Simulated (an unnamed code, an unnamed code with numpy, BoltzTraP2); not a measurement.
# ScRhN2 (invented, alpha-NaFeO2 type): |S| of electrons against n = N_ionised, fitted and tested on a withheld row

System: ScRhN2 (invented, alpha-NaFeO2 type), 1 Sc, 1 Rh and 2 N in the cell, space group R-3m. Cell as run: a = 4.912, b = 4.912, c = 4.912 Å, angles 37.9, 37.9, 37.9°, 4 atoms. From the study “ScRhN2 (invented, alpha-NaFeO2 type): polar coupling, polarons and model mobilities”.

Method: DFT PBEsol, scalar-relativistic, plane waves, PAW (unnamed code). Settings shared by all rows: cutoff 420 eV. The relaxation-time mobilities include in-scattering, computed again from the inputs after a first pass without it. The continuum model cannot tell whether a carrier traps itself on a few atoms, as holes do in many halides and oxides. Two models stand side by side: the polaron model dresses the carrier and counts polar modes alone, while the relaxation-time model keeps the bare mass and adds acoustic and impurity scattering, so their mobilities need not agree. Hellwarth's formula also reads low where kT is well under the phonon energy, by about 3kT/2ħω. These are closed-form models on parabolic, isotropic bands, good for trends.

Parabolic valleys; elastic rates added, polar scattering with in-scattering (Rode's ladder).

Results; the value marked ? is withheld:

```
n = N_ionised (cm⁻³)  |S| of electrons (μV/K)
            1.000e15                     1025
            1.000e16                      826
            1.000e17                      629
            1.000e18                        ?
            1.000e19                      249
            1.000e20                       98
```

What |S| of electrons should the row at n = N_ionised = 1.000e18 cm⁻³ hold? Fit a suitable law to the other rows.

**Law.** For a non-degenerate semiconductor the Seebeck coefficient moves by (k/e) ln 10 = 198 μV/K for each decade of carriers, a straight line in log10 n. Only rows with |S| over 200 μV/K (a picked bound, near the onset of degeneracy) and past any maximum of |S| are used. In symbols, S = c0 + c1 log10 n, with |S| of electrons in μV/K.

**Fit.** Least squares on 4 rows: the means are 16.75 for log10 n and 682.25 for the value; the sums about the means are Sxx = 8.75 and Sxy = -1695.75. So c1 = Sxy/Sxx = -193.8 and c0 = 682.25 − c1 × 16.75 = 3928.4.

```
n = N_ionised (cm⁻³)  log10 n  computed     fit  computed − fit
            1.000e15       15      1025  1021.4             3.6
            1.000e16       16       826   827.6            -1.6
            1.000e17       17       629   633.8            -4.8
            1.000e19       19       249   246.2             2.8
```

The slope is -194 μV/K a decade, 98 % of the non-degenerate 198.

**Prediction.** At n = N_ionised = 1.000e18 cm⁻³, log10 n = 18, so the law predicts 440.0 μV/K. The computed value is 436 μV/K, 4.0 below the prediction (0.9 % of it). The row lies between fitted rows, so this is an interpolation. The miss is about equal to the rms residual of the fit, 3.4.

Measured cost of this study's runs, whether or not they are used above (PBEsol, ScRhN2, 4 atoms), all on 2 threads of AMD EPYC 9R45 (Zen 5), shared host:

| program | run | k-mesh | cutoff | dense mesh | runs | wall time |
| --- | --- | --- | --- | --- | --- | --- |
| unnamed code | SCF | 9×9×9 | 420 eV | – | 1 | 0.85 s |
| unnamed code | cell relaxation | 9×9×9 | 420 eV | – | 1 | 5.5 s |
| unnamed code | cell relaxation | 15×15×15 | 420 eV | – | 2 | 11 to 14 s each |
| unnamed code | SCF, dense-mesh levels and bands, from a saved state | 15×15×15 | 420 eV | 18×18×18 | 1 | 6.4 s |
| unnamed code | SCF and states at listed k-points, from a saved state | 15×15×15 | 420 eV | – | 3 | 3.7 to 4.8 s each |
| BoltzTraP2 | BoltzTraP2 interpolation and integration | – | – | 18×18×18 | 1 | 4.7 s |
| unnamed code | relaxation of atoms and states at listed k-points | 12×12×12 | 420 eV | – | 6 | 4.2 to 14 s each |
| unnamed code | DFPT phonons | 15×15×15 | 420 eV | – | 1 | 4.9 min |

[Launcher and loader lines and one remark on files are left out of these logs.]

[Logs are printed without paths, hosts, clocks, repeated set-up lines and the standing remarks that a program may print on its own settings, such as how far it seeks lower states.]

[Hosts, paths, dates, database ids (printed as entryN), source tags and the programs' standing remarks are cut or masked in the printed files.]
